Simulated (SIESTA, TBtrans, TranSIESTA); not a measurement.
# 11 atomic layers of InP(001), P-terminated, between Au(100) leads (relaxed at zero bias, lead layers held): electron transport, part 2 of 4

Which level of theory is enough for the transmission of 11 atomic layers of InP(001), P-terminated, between Au(100) leads (relaxed at zero bias, lead layers held)? The current runs along the third cell vector; the first and last atoms are layers of the leads.

SIESTA 5.4.2, TranSIESTA 5.4.2 and TBtrans 5.4.2; PBE, numerical atomic orbitals (DZP), PseudoDojo norm-conserving files converted to PSML; other levels are named step by step (the session's first sound run).

So far. Step 2 (Relaxing the channel): The path lists 8 of the run's 9 geometries; the energy of the last one is missing from the table. From the first geometry to the last the energy changes by -0.434 eV. Step 3 (Bulk run of the lead): SIESTA lists orbital radii in bohr. The longest on the lead's atoms, 6.13 bohr, is 3.24 Å, so two such orbitals overlap up to 6.49 Å; the nearest atoms of layers two apart are 10.63 Å apart.

### Step 4. Self-consistent junction, 0 V

This step: PBE, numerical atomic orbitals (DZP), PseudoDojo norm-conserving files converted to PSML; open system by non-equilibrium Green functions (TranSIESTA 5.4.2).

System of this step: 11 atomic layers of InP(001), P-terminated, between Au(100) leads as built, then relaxed. The cell holds 37 atoms: 26 Au, 6 P and 5 In. Cell: a = 4.170 Å, b = 4.170 Å, c = 42.856 Å, α = 90.0°, β = 90.0°, γ = 90.0°. Regions: left electrode layer, 8 atoms (8 Au); scattering region, 21 atoms (10 Au, 6 P and 5 In); right electrode layer, 8 atoms (8 Au). The structure's axis is c.

The scattering region is made self-consistent with the leads attached; the density comes from a contour in the complex plane, and the charge is free to flow in or out.

DEV.fdf reads:

```
SystemLabel DEV
NumberOfAtoms 37
NumberOfSpecies 3
%block ChemicalSpeciesLabel
  1 79 Au
  2 15 P
  3 49 In
%endblock ChemicalSpeciesLabel
LatticeConstant 1.0 Ang
%block LatticeVectors
  4.170000 0.000000 0.000000
  0.000000 4.170000 0.000000
  0.000000 0.000000 42.856047
%endblock LatticeVectors
AtomicCoordinatesFormat Ang
%block AtomicCoordinatesAndAtomicSpecies
  0.000000 0.000000 1.042500 1
  2.085000 2.085000 1.042500 1
  2.085000 0.000000 3.127500 1
  0.000000 2.085000 3.127500 1
  0.000000 0.000000 5.212500 1
  2.085000 2.085000 5.212500 1
  2.085000 0.000000 7.297500 1
  0.000000 2.085000 7.297500 1
  -0.000000 0.000000 9.308574 1
  2.085000 2.085000 9.300930 1
  2.085000 0.000000 11.228683 1
  -0.000000 2.085000 11.558663 1
  0.000000 0.000000 12.900259 2
  2.085000 -0.000000 14.447788 3
  2.085000 2.085000 15.923316 2
  0.000000 2.085000 17.411786 3
  -0.000000 0.000000 18.897653 2
  2.085000 -0.000000 20.385568 3
  2.085000 2.085000 21.873558 2
  0.000000 2.085000 23.359545 3
  0.000000 0.000000 24.848273 2
  2.085000 0.000000 26.325259 3
  2.085000 2.085000 27.875103 2
  2.085000 -0.000000 29.552961 1
  -0.000000 2.085000 29.217089 1
  0.000000 -0.000000 31.492523 1
  2.085000 2.085000 31.482411 1
  2.085000 0.000000 33.513190 1
  0.000000 2.085000 33.521545 1
  0.000000 0.000000 35.558547 1
  2.085000 2.085000 35.558547 1
  2.085000 0.000000 37.643547 1
  0.000000 2.085000 37.643547 1
  0.000000 0.000000 39.728547 1
  2.085000 2.085000 39.728547 1
  2.085000 0.000000 41.813547 1
  0.000000 2.085000 41.813547 1
%endblock AtomicCoordinatesAndAtomicSpecies
XC.Functional GGA
XC.Authors PBE
PAO.BasisSize DZP
PAO.EnergyShift 0.01 Ry
PAO.SplitNorm 0.15
Mesh.Cutoff 300 Ry
ElectronicTemperature 300 K
Spin non-polarized
MaxSCFIterations 200
SCF.MustConverge true
SCF.DM.Tolerance 0.002
SCF.H.Tolerance 0.03 eV
TS.SCF.DM.Tolerance 0.0001
TS.SCF.H.Tolerance 2.205e-04 Ry
SCF.Mixer.Method Pulay
SCF.Mixer.Weight 0.05
SCF.Mixer.History 10
WriteMullikenPop 1
%block kgrid.MonkhorstPack
  6 0 0 0.0
  0 6 0 0.0
  0 0 2 0.0
%endblock kgrid.MonkhorstPack
%block TS.Elecs
  Left
  Right
%endblock TS.Elecs
%block TS.Elec.Left
  HS ELEC.TSHS
  DM-init bulk
  chemical-potential Left
  semi-inf-direction -A3
  electrode-position 1
  bulk true
  Eta 0.0001 eV
  Out-of-core true
  tbt.Out-of-core false
%endblock TS.Elec.Left
%block TS.Elec.Right
  HS ELEC.TSHS
  DM-init bulk
  chemical-potential Right
  semi-inf-direction +A3
  electrode-position end -1
  bulk true
  Eta 0.0001 eV
  Out-of-core true
  tbt.Out-of-core false
%endblock TS.Elec.Right
%block TS.ChemPots
  Left
  Right
%endblock TS.ChemPots
%block TS.ChemPot.Left
  mu V/2
  contour.eq
    begin
      C-Left
      T-Left
    end
%endblock TS.ChemPot.Left
%block TS.Contour.C-Left
  part circle
  from -130.0 eV + V/2 to -10 kT + V/2
  points 40
  method g-legendre
%endblock TS.Contour.C-Left
%block TS.Contour.T-Left
  part tail
  from prev to inf
  points 10
  method g-fermi
%endblock TS.Contour.T-Left
%block TS.ChemPot.Right
  mu -V/2
  contour.eq
    begin
      C-Right
      T-Right
    end
%endblock TS.ChemPot.Right
%block TS.Contour.C-Right
  part circle
  from -130.0 eV - V/2 to -10 kT - V/2
  points 40
  method g-legendre
%endblock TS.Contour.C-Right
%block TS.Contour.T-Right
  part tail
  from prev to inf
  points 10
  method g-fermi
%endblock TS.Contour.T-Right
TS.Elecs.Neglect.Principal true
TS.Contours.Eq.Pole 2.5 eV
%block TS.Contours.nEq
  neq
%endblock TS.Contours.nEq
%block TS.Contour.nEq.neq
  part line
  from -|V|/2 - 5 kT to |V|/2 + 5 kT
  delta 0.02 eV
  method mid-rule
%endblock TS.Contour.nEq.neq
Diag.ParallelOverK true
SaveElectrostaticPotential true
DM.UseSaveDM true
SolutionMethod transiesta
TS.Voltage 0 eV
TS.SCF.dQ.Converge false
TS.Contours.nEq.Eta 0.005 eV
```

Command:

```console
$ OMP_NUM_THREADS=1 mpirun -n 4 siesta DEV.fdf > dzp.scf0.out
```

Log:

```text
[set-up: chosen lines alone; mixer, timer, moment and ruler lines and repeats of a warning are left out throughout]
                           *  WELCOME TO SIESTA  *
reinit: Reading from file DEV.fdf
reinit: System Label: DEV
Semicore shell(s) with  8 electrons included in the valence for Au
Semicore shell(s) with 10 electrons included in the valence for In
# WARNING: This information might be incomplete!
siesta: System type = bulk
initatomlists: Number of atoms, orbitals, and projectors:     37   662   848
redata: Spin configuration                          = none
redata: Mesh Cutoff                                 =   300.0000 Ry
redata: Max. number of SCF Iter                     =      200
Total number of electrons:   589.000000
siesta: k-grid: Number of k-points = 46
Electrode: Left has very few k-points in the semi-infinite direction, at least 20 is recommended.
ts: Voltage                                         =    0.0000 Volts
ts: Electronic temperature                          =  300.000000 K
ts: Solution method                                 =    BTD
ts:           >> Electrodes <<
ts: >> Left
ts:   Semi-infinite direction for electrode         = negative wrt. E3
ts:   Chemical shift                                =    0.000000 eV
ts:   Electronic temperature                        =  300.000000 K
ts:   Bulk H, S in electrode region                 =    T
ts: >> Right
ts:   Semi-infinite direction for electrode         = positive wrt. E3
ts:   Chemical shift                                =    0.000000 eV
ts:   Electronic temperature                        =  300.000000 K
ts:   Bulk H, S in electrode region                 =    T
ts:            >> Residual contour <<
ts:    Number of poles                              =   16
ts:          >> Equilibrium contour <<
 Left principal cell is perfect!
 Right principal cell is perfect!
Attempting to read DM, EDM from TSDE file... Failed...
Attempting to read DM from file... Failed...
transiesta: Initialization run using siesta
InitMesh: MESH = 48 x 48 x 450 = 1036800
InitMesh: Mesh cutoff (required, used) =   300.000   304.721 Ry
[...]
iscf     Eharris(eV)        E_KS(eV)     FreeEng(eV)     dDmax    Ef(eV) dHmax(eV)
   scf:    1  -102484.099098  -110813.836614  -110813.935104  1.720887 -0.331819801.605616
   scf:    2   510444.303964    76401.072800    76401.026712 24.715091 17.630975**********
   scf:    3  -140552.401371  -113629.337253  -113629.376193 24.691170  0.270218447.576638
   scf:    4  -115050.391826  -114910.769386  -114910.792587  0.684346  0.164778 52.689517
   scf:    5  -114884.575931  -114911.481453  -114911.503998  0.133567  0.089079 62.425890
   scf:    6  -114954.871339  -114939.282746  -114939.306019  0.157689 -0.142662 32.908722
   scf:    7  -114954.302987  -114947.028612  -114947.052922  0.072930 -0.340172 34.938278
   scf:    8  -114998.142139  -114978.093364  -114978.122087  0.360655 -1.600094 27.158726
   scf:    9  -114987.234494  -114983.281984  -114983.307873  0.104392 -1.933923 16.530275
   scf:   10  -114985.891166  -114985.687954  -114985.710927  0.091956 -2.222920  3.110993
   scf:   11  -114985.334781  -114985.680389  -114985.705411  0.059154 -2.193205  4.382497
   scf:   12  -114985.012765  -114985.707410  -114985.731055  0.027757 -2.201991  5.319954
   scf:   13  -114985.742625  -114985.905280  -114985.929270  0.023088 -2.253397  1.553620
   scf:   14  -114985.952591  -114985.939583  -114985.963763  0.008674 -2.242028  0.347912
   scf:   15  -114985.933269  -114985.939356  -114985.963752  0.004930 -2.258439  0.816737
   scf:   16  -114985.945653  -114985.946865  -114985.971150  0.004454 -2.251545  0.344376
   scf:   17  -114985.948634  -114985.948638  -114985.973034  0.004588 -2.260611  0.172825
   scf:   18  -114985.949782  -114985.949450  -114985.973811  0.001348 -2.261452  0.062224
   scf:   19  -114985.949796  -114985.949709  -114985.974124  0.001465 -2.264440  0.081876
   scf:   20  -114985.949811  -114985.949787  -114985.974194  0.000389 -2.263594  0.015822
SCF Convergence by DM+H criterion
max |DM_out - DM_in|         :     0.0003889693
max |H_out - H_in|      (eV) :     0.0158221729
SCF cycle converged after 20 iterations
[...]
*  WELCOME TO TRANSIESTA  *
[...]
transiesta: Initializing bulk DM in electrodes.
[...]
transiesta: Charge distribution, target =    589.00000
Total charge                  [Q]  :    589.01545
Device                        [D]  :    283.86309
Left                          [E1] :   150.85302
Left                 / device [C1] :     1.14819
Right                         [E2] :   150.85302
Right                / device [C2] :     1.15115
Other                         [O]  :      1.14698
Excess charge                [dQ]  :  1.54507E-02
ts-q:         D        E1        C1        E2        C2         dQ
ts-q:   284.363   150.853     1.494   150.853     1.421  0.113E+01
[...]
iscf     Eharris(eV)        E_KS(eV)     FreeEng(eV)     dDmax    Ef(eV) dHmax(eV)
ts-scf:    1  -134542.983502  -134538.444676  -134538.444676  0.247890 -2.263594 15.626200
ts-q:   284.983   150.853     1.159   150.853     1.349  0.134E+01
[... further lines left out ...]
ts-q:   283.854   150.853     1.148   150.853     1.158  0.132E-01
ts-scf:    9  -134528.344824  -134530.309589  -134530.309589  0.027132 -2.263594  1.097304
ts-q:   283.866   150.853     1.173   150.853     1.170  0.616E-01
ts-scf:   10  -134531.862239  -134531.099155  -134531.099155  0.010006 -2.263594  0.253923
ts-q:   283.873   150.853     1.187   150.853     1.178  0.911E-01
ts-scf:   11  -134532.098323  -134531.602701  -134531.602701  0.005832 -2.263594  0.349160
ts-q:   283.853   150.853     1.181   150.853     1.175  0.617E-01
ts-scf:   12  -134531.502088  -134531.553448  -134531.553448  0.006930 -2.263594  0.354857
ts-q:   283.855   150.853     1.173   150.853     1.173  0.540E-01
ts-scf:   13  -134531.363074  -134531.459385  -134531.459385  0.005402 -2.263594  0.148550
ts-q:   283.858   150.853     1.177   150.853     1.173  0.615E-01
ts-scf:   14  -134531.688746  -134531.574819  -134531.574819  0.001467 -2.263594  0.072101
ts-q:   283.858   150.853     1.180   150.853     1.174  0.651E-01
ts-scf:   15  -134531.755228  -134531.665318  -134531.665318  0.000934 -2.263594  0.047271
ts-q:   283.858   150.853     1.179   150.853     1.174  0.636E-01
ts-scf:   16  -134531.602371  -134531.633778  -134531.633778  0.000535 -2.263594  0.002938
ts-q:   283.858   150.853     1.178   150.853     1.174  0.633E-01
ts-scf:   17  -134531.626552  -134531.630150  -134531.630150  0.000110 -2.263594  0.004126
ts-q:   283.858   150.853     1.179   150.853     1.174  0.639E-01
ts-scf:   18  -134531.649532  -134531.639877  -134531.639877  0.000237 -2.263594  0.011730
ts-q:   283.859   150.853     1.178   150.853     1.174  0.635E-01
ts-scf:   19  -134531.620298  -134531.630064  -134531.630064  0.000105 -2.263594  0.000707
ts-q:   283.859   150.853     1.178   150.853     1.174  0.635E-01
ts-scf:   20  -134531.624532  -134531.627298  -134531.627298  0.000081 -2.263594  0.000609
SCF Convergence by DM+H criterion
max |DM_out - DM_in|         :     0.0000810431
max |H_out - H_in|      (eV) :     0.0006087637
     Q(TS) - Q(dev)          :     0.0634893777
SCF cycle converged after 20 iterations
[...]
siesta: E_KS(eV) =          -114986.0031
[...]
Max    2.140303    constrained
[...]
Max    2.140303    constrained
[...]
transiesta: Charge distribution, target =    589.00000
Total charge                  [Q]  :    589.06349
Device                        [D]  :    283.85876
Left                          [E1] :   150.85302
Left                 / device [C1] :     1.17802
Right                         [E2] :   150.85302
Right                / device [C2] :     1.17369
Other                         [O]  :      1.14698
Excess charge                [dQ]  :  6.34894E-02
[...]
siesta: Final energy (eV):
siesta:  Band Struct. =  -17817.602989
siesta:       Kinetic =   36128.804384
siesta:       Hartree =  304875.051221
siesta:         Edftu =       0.000000
siesta:       Eso     =       0.000000
siesta:    Ext. field =       0.000000
siesta:         Exch. =  -20204.835386
siesta:         Corr. =   -1272.792442
siesta:     Bulk bias =       0.000000
siesta:   Exch.-corr. =  -21477.627829
siesta:  Ion-electron = -648542.554036
siesta:       Ion-ion =  214030.323205
siesta:       Ekinion =       0.000000
siesta: D3 dispersion =       0.000000
siesta:         Total = -114986.003054
ts:         E-dN  =       0.000000
ts:     Band Stru =   -7631.805201
ts:       Kinetic =   17662.115832
ts:      Ion-elec = -649621.489727
ts:         Total = -134531.627298
siesta:         Fermi =      -2.263594
[...]
WARNING: BASIS_ENTHALPY and BASIS_HARRIS_ENTHALPY files are deprecated. They will be removed in future releases.
[...]
Job completed
Job completed
```

The job ended after 9.5 min (4 MPI ranks of Arm Neoverse V1, shared host; peak memory 1.5 GiB).

Numbers from this step:

```
orbitals                         : 662
excess charge of the open region : 0.0635 e
```

The open region is not held to a fixed charge; it ends 0.064 electron over neutrality, which can shift levels.

(Continued in part 3 of 4.)

[Logs are printed without paths, hosts, clocks, repeated set-up lines and the standing remarks that a program may print on its own settings, such as how far it seeks lower states.]

[Hosts, paths, dates, database ids (printed as entryN), source tags and the programs' standing remarks are cut or masked in the printed files.]

[The hand estimate by Mott's formula is printed only where it lies within 25 % of the full integral.]
